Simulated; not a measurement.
**BO (GaSe-type monolayer): band gap by G0W0 on PBE**

Wanted: the fundamental gap of BO (GaSe-type monolayer) with a many-body correction, and what it costs.

Calculated with an electronic-structure code; PBE, then G0W0 on it, plane waves, PAW.

Report form: the programs' logs are mostly left out.

## Step 1: Starting point

The cell holds 4 atoms: 2 B and 2 O. Its edges and angles: a = 2.171 Å, b = 2.171 Å, c = 32.900 Å, α = 90.0°, β = 90.0°, γ = 120.0°. Vacuum lies along c.

The start is a generated structure, not a measured one. The Coulomb interaction is cut off across the vacuum.

## Step 2: Relaxation

A relaxation at this level of theory: leftover forces would pass straight into the levels.

This step: DFT, PBE, plane waves, PAW; PAW set soft_1.

File input.yaml:

```yaml
crystal:
  lattice:
    - [2.17092, 0.0, 0.0]
    - [-1.08546, 1.8800718696, 0.0]
    - [0.0, 0.0, 32.9]
  atoms:
    - { symbol: B, position: [0.3333333333, 0.6666666667, 0.5255319149] }
    - { symbol: B, position: [0.3333333333, 0.6666666667, 0.4744680851] }
    - { symbol: O, position: [0.6666666667, 0.3333333333, 0.5430723404] }
    - { symbol: O, position: [0.6666666667, 0.3333333333, 0.4569276596] }
  periodic: [true, true, false]
kpoints:
  mp_grid: { grid: [12, 12, 1] }
hamiltonian:
  xc: pbe
  pseudopotentials: { kind: paw, paw: { folder: soft_1 } }
scf:
  occupations: { method: fermi_dirac, width: 0.02 }
relax:
  f_tol: 0.01
  max_steps: 100
  cell: {}
output:
  write_density: true
  write_potential: true
  elf: true
  volumetric_format: npy
```

On the command line:

```
$ dft run input.yaml --threads 4 --pin off --max-ram 17510MiB --backend cpu --events-out ev --progress --plain --runs-dir out
```

Wall time 12 s (4 threads of Arm Neoverse V2, shared host); peak memory 0.41 GiB; 42 s of CPU time.

Step by step:

| step | energy less that of the first step (eV) | largest force component (eV/Å) | volume (Å³) |
| --- | --- | --- | --- |
| 1 | 0.0000 | 2.8947 | 134.28 |
| 2 | -1.7337 | 1.5089 | 147.70 |
| 3 | -2.4490 | 0.5318 | 162.06 |
| 4 | -2.5044 | 0.2041 | 166.71 |
| 5 | -2.5065 | 0.0587 | 167.72 |
| 6 | -2.5065 | 0.0111 | 167.80 |
| 7 | -2.5065 | 0.0009 | 167.79 |
| 8* | -2.5972 | 0.0307 | 167.79 |
| 9 | -2.6019 | 0.0066 | 169.74 |
| 10 | -2.6018 | 0.0026 | 169.94 |
| 11* | -2.6032 | 0.0030 | 169.94 |

Relaxation steps marked * repeat the geometry before them on a plane-wave basis chosen anew for their cell, so energy and pressure can jump there.

Forces are held to the 12 operations that the run works with; a distortion that breaks them can't arise in this run.

| cell as run | before | after | change |
| --- | --- | --- | --- |
| a (Å) | 2.171 | 2.442 | +12.5 % |
| b (Å) | 2.171 | 2.442 | +12.5 % |

The atoms that moved most (Å, along periodic axes as changes of fractional coordinates times the final cell, across vacuum about the mean position):

| atom | dx | dy | dz | length |
| --- | --- | --- | --- | --- |
| B2 | 0.000 | 0.000 | -0.046 | 0.046 |
| B1 | 0.000 | 0.000 | 0.046 | 0.046 |
| O3 | 0.000 | 0.000 | 0.044 | 0.044 |
| O4 | 0.000 | 0.000 | -0.044 | 0.044 |

Final coordinates:

```cif
data_structure
_symmetry_space_group_name_H-M 'P 1'
_symmetry_Int_Tables_number 1
_cell_length_a 2.4422
_cell_length_b 2.4422
_cell_length_c 32.9000
_cell_angle_alpha 90.000
_cell_angle_beta 90.000
_cell_angle_gamma 120.000
_cell_volume 169.94
loop_
_atom_site_label
_atom_site_type_symbol
_atom_site_fract_x
_atom_site_fract_y
_atom_site_fract_z
_atom_site_occupancy
B1 B 0.33333 0.66667 0.52693 1
B2 B 0.33333 0.66667 0.47307 1
O3 O 0.66667 0.33333 0.54442 1
O4 O 0.66667 0.33333 0.45558 1
```

## Step 3: The PBE band structure

Levels along a band path, at the cheap level, show where the edges lie and whether the meshes to come will hold them.

The cell differs from the one that the last finished run ended in (c 32.900 → 29.000 Å).

File input.yaml:

```yaml
crystal:
  lattice:
    - [2.442226206, 0.0, 0.0]
    - [-1.221113103, 2.1150299362, 0.0]
    - [0.0, 0.0, 29.0]
  atoms:
    - { symbol: B, position: [0.3333333333, 0.6666666667, 0.5305535553] }
    - { symbol: B, position: [0.3333333333, 0.6666666667, 0.4694464447] }
    - { symbol: O, position: [0.6666666667, 0.3333333333, 0.5503965249] }
    - { symbol: O, position: [0.6666666667, 0.3333333333, 0.4496034751] }
  periodic: [true, true, false]
kpoints:
  mp_grid: { grid: [9, 9, 1] }
  band_path:
    path:
      - [0, 0, 0]
      - [0.5, 0, 0]
      - [0.3333333333333, 0.3333333333333, 0]
      - [0, 0, 0]
    npoints: 10
hamiltonian:
  xc: pbe
  pseudopotentials: { kind: paw, paw: { folder: soft_1 } }
scf:
  occupations: { method: fermi_dirac, width: 0.02 }
  n_extra_bands: 5
output:
  eigenvalues: true
  forces: true
  stress: true
  write_density: true
  write_potential: true
  elf: true
  volumetric_format: npy
```

It took 2 s on 4 threads; peak memory 0.35 GiB.

Numbers from this step:

```yaml
filled_bands: 9
gap: 4.789 eV
valence_top_at: k = (0.111, 0.111, 0.000)
conduction_bottom_at: M
least_direct_gap: 5.934 eV
cell_height: 29.00 Å
thickness_between_outer_atoms: 2.923 Å
ionisation_potential_top_face: 6.649 eV
electron_affinity_top_face: 1.860 eV
```

The gap is indirect, with the least direct gap 1.14 eV higher.

Electronic bands along the path, in eV, zero at the top of the highest nominally filled band:

| point | band 6 | band 7 | band 8 | band 9 | band 10 | band 11 | band 12 | band 13 |
| --- | --- | --- | --- | --- | --- | --- | --- | --- |
| Γ | -3.54 | -3.36 | -3.36 | -0.29 | 6.12 | 6.29 | 7.18 | 7.26 |
| halfway | -4.80 | -4.51 | -4.40 | -0.06 | 6.35 | 8.02 | 8.36 | 9.05 |
| M | -5.44 | -5.29 | -3.46 | -1.72 | 4.79 | 7.99 | 11.00 | 11.46 |
| halfway | -6.84 | -4.94 | -3.36 | -1.57 | 5.33 | 9.71 | 9.80 | 12.29 |
| K | -8.82 | -4.46 | -3.24 | -1.55 | 5.00 | 9.58 | 11.75 | 12.50 |
| halfway | -5.71 | -5.40 | -4.14 | -0.13 | 7.01 | 8.49 | 8.73 | 9.55 |
| Γ | -3.54 | -3.36 | -3.36 | -0.29 | 6.12 | 6.29 | 7.18 | 7.26 |

Valence density in the ca plane at fractional y = 0.333, with atoms of O within 0.2 Å of it. It is the smooth field of the valence electrons, not physical close to the nuclei.

Values in e/Å³, 5 rows by 16 columns, each cell a mean:
```
0.0 0.0 0.0 0.0 0.0 0.0 0.0 1.8 1.6 0.2 2.2 1.1 0.0 0.0 0.0 0.0
0.0 0.0 0.0 0.0 0.0 0.0 0.1 3.9 2.9 0.2 4.4 2.4 0.0 0.0 0.0 0.0
0.0 0.0 0.0 0.0 0.0 0.0 0.0 1.7 1.5 0.2 2.0 1.0 0.0 0.0 0.0 0.0
0.0 0.0 0.0 0.0 0.0 0.0 0.0 0.3 0.5 0.3 0.5 0.2 0.0 0.0 0.0 0.0
0.0 0.0 0.0 0.0 0.0 0.0 0.0 0.3 0.5 0.3 0.5 0.2 0.0 0.0 0.0 0.0
```
Columns run along c (16.0 Å, from fractional 0.18 to 0.74 of the cell), rows up along a (2.4 Å). Atoms in or near the plane, at fractional coordinates: O at (0.55, 0.67), O at (0.45, 0.67).

Electrostatic potential energy in the ca plane at fractional y = 0.333, with atoms of O within 0.2 Å of it. With pseudopotentials it is smooth inside the atoms' cores, unlike the true potential.

Ten even steps from '0' (-43 eV) to '9' (0 eV), each cell a mean:
```
99999999999999999999623688885238999999999999
99999999999999999998300489882005999999999999
99999999999999999998200389971004999999999999
99999999999999999999400588883006999999999999
99999999999999999999744688876458999999999999
99999999999999999999986678866789999999999999
99999999999999999999986578865789999999999999
99999999999999999999876678876789999999999999
```
Columns run along c (16.0 Å, from fractional 0.18 to 0.74 of the cell; values clipped at the 3rd and 97th percentile), rows up along a (2.4 Å). Atoms in or near the plane, at fractional coordinates: O at (0.55, 0.67), O at (0.45, 0.67).

## Step 4: The quasiparticle correction

G0W0 replaces the xc potential by the self-energy, built once from these orbitals. Only a window of levels is corrected, while the sums run over the empty bands that the input names. This step takes PAW set soft_1 files.

This step: G0W0 on PBE, plane waves, PAW; PAW set soft_1.

input.yaml, the sections that differ from step 3:

```yaml
kpoints:
  mp_grid: { grid: [9, 9, 1] }
scf:
  occupations: { method: fixed }
  convergence: { dr2_threshold: 1.0e-10 }
gw:
  n_empty_bands: 290
  ecut_chi: 90.0
  qp_bands: [v2, c2]
  qp_kpoints: band_edges
  screening: { model: contour_deformation }
# crystal, hamiltonian: as in step 3
# output: removed
```

It took 2.4 min on 4 threads; peak memory 1.5 GiB.

This step gave:

```yaml
bands_summed: 299
plane_waves_in_the_screening_matrix: 255
q_points_in_the_mesh: 81
g0w0_gap_on_the_mesh: 7.761 eV
k_of_the_valence_top: 0.1111, 0.1111, 0
k_of_the_conduction_bottom: 0, 0.4444, 0
starting_gap_on_the_mesh: 4.859 eV
z_at_the_valence_top: 0.8142
z_at_the_conduction_bottom: 0.8374
least_direct_g0w0_gap_on_the_computed_points: 8.292 eV
```

The gap on the mesh goes from 4.86 eV to 7.76 eV, a correction of +2.90 eV. Between the two edge states, bare exchange in place of the xc potential would open the gap by 9.60 eV, and correlation takes back 6.70 eV. The start differs from the 4.79 eV found before because this mesh misses an edge.

Limits: finite bands, cutoff and mesh; coarse mesh for a sheet. v1 is the top filled band, c1 the lowest empty one. Levels before and after the correction, in eV, zero at the valence-band top of each column:

|  | conduction bottom | valence top |
| --- | --- | --- |
| Kohn-Sham | 4.86 | 0.00 |
| G0W0 | 7.76 | 0.00 |

|  | level | occupation | energy (eV) |
| --- | --- | --- | --- |
| Kohn-Sham | (0 0.444 0) v2 | 2 | -3.520 |
| Kohn-Sham | (0 0.444 0) v1 | 2 | -1.471 |
| Kohn-Sham | (0 0.444 0) c1 | 0 | 4.859 |
| Kohn-Sham | (0 0.444 0) c2 | 0 | 8.061 |
| Kohn-Sham | (0.111 0.111 0) v2 | 2 | -4.222 |
| Kohn-Sham | (0.111 0.111 0) v1 | 2 | 0.000 |
| Kohn-Sham | (0.111 0.111 0) c1 | 0 | 7.129 |
| Kohn-Sham | (0.111 0.111 0) c2 | 0 | 7.317 |
| G0W0 | (0 0.444 0) v2 | 2 | -3.812 |
| G0W0 | (0 0.444 0) v1 | 2 | -1.626 |
| G0W0 | (0 0.444 0) c1 | 0 | 7.761 |
| G0W0 | (0 0.444 0) c2 | 0 | 11.204 |
| G0W0 | (0.111 0.111 0) v2 | 2 | -4.330 |
| G0W0 | (0.111 0.111 0) v1 | 2 | 0.000 |
| G0W0 | (0.111 0.111 0) c1 | 0 | 9.510 |
| G0W0 | (0.111 0.111 0) c2 | 0 | 9.173 |

How the two edges are built up, in eV (the quasiparticle level is the starting level plus Σx plus Σc less Vxc):

| run | edge | start | Σx | Σc | Vxc | Z | QP |
| --- | --- | --- | --- | --- | --- | --- | --- |
| G0W0 | valence top | -6.65 | -22.78 | 3.08 | -18.39 | 0.81 | -7.96 |
| G0W0 | conduction bottom | -1.79 | -10.21 | -3.62 | -15.42 | 0.84 | -0.20 |

The mesh misses an edge: the PBE gap is 4.86 eV on it and 4.79 eV over path and its own mesh together. Taking the shift of +2.90 eV as rigid gives 7.69 eV for the zone.

## Step 5: What came out

```yaml
pbe_gap: 4.79 eV, indirect
g0w0_gap_on_the_mesh: 7.76 eV, from k = (0.111, 0.111, 0.000) to k = (0.000, 0.444, 0.000)
g0w0_gap_over_the_zone_rigid_shift: 7.69 eV
gw_settings: 9×9×1 mesh, 290 empty bands, screening to 90 eV, PAW set soft_1 files
known_limits: not at the basis limit; coarse mesh for a sheet
```

The correction moves the gap on the mesh from 4.86 eV to 7.76 eV (+2.90 eV): the valence edge shifts by −1.31 eV and the conduction edge by +1.59 eV on the run's own scale; in a sheet such absolute shifts are far from their band limit. Z is 0.81 and 0.84 at the edges, as usual for well-defined quasiparticles. The GW step took 2.4 min, about 70 times the 2 s of the PBE step. Bands and cutoff are finite, so the gap is not at the basis limit. The miss can reach some tenths of an eV and take either sign; the mesh is an error of its own. The mesh in the plane is coarse for a sheet; gap and any exciton binding can still move on denser ones.

[Paths, hosts, dates, memory and timing lines, banners, echoed tables and standing remarks are left out of the program output.]

[Logs are printed without paths, hosts, clocks, repeated set-up lines and the standing remarks that a program may print on its own settings, such as how far it seeks lower states.]

[Runs of the session that timed out or met a known fault of the program may be left out.]

[Cells called generated may have been cut or substituted from an entry of the Crystallography Open Database or the Materials Project.]

[Hosts, paths, dates, database ids (printed as entryN), source tags and the programs' standing remarks are cut or masked in the printed files.]
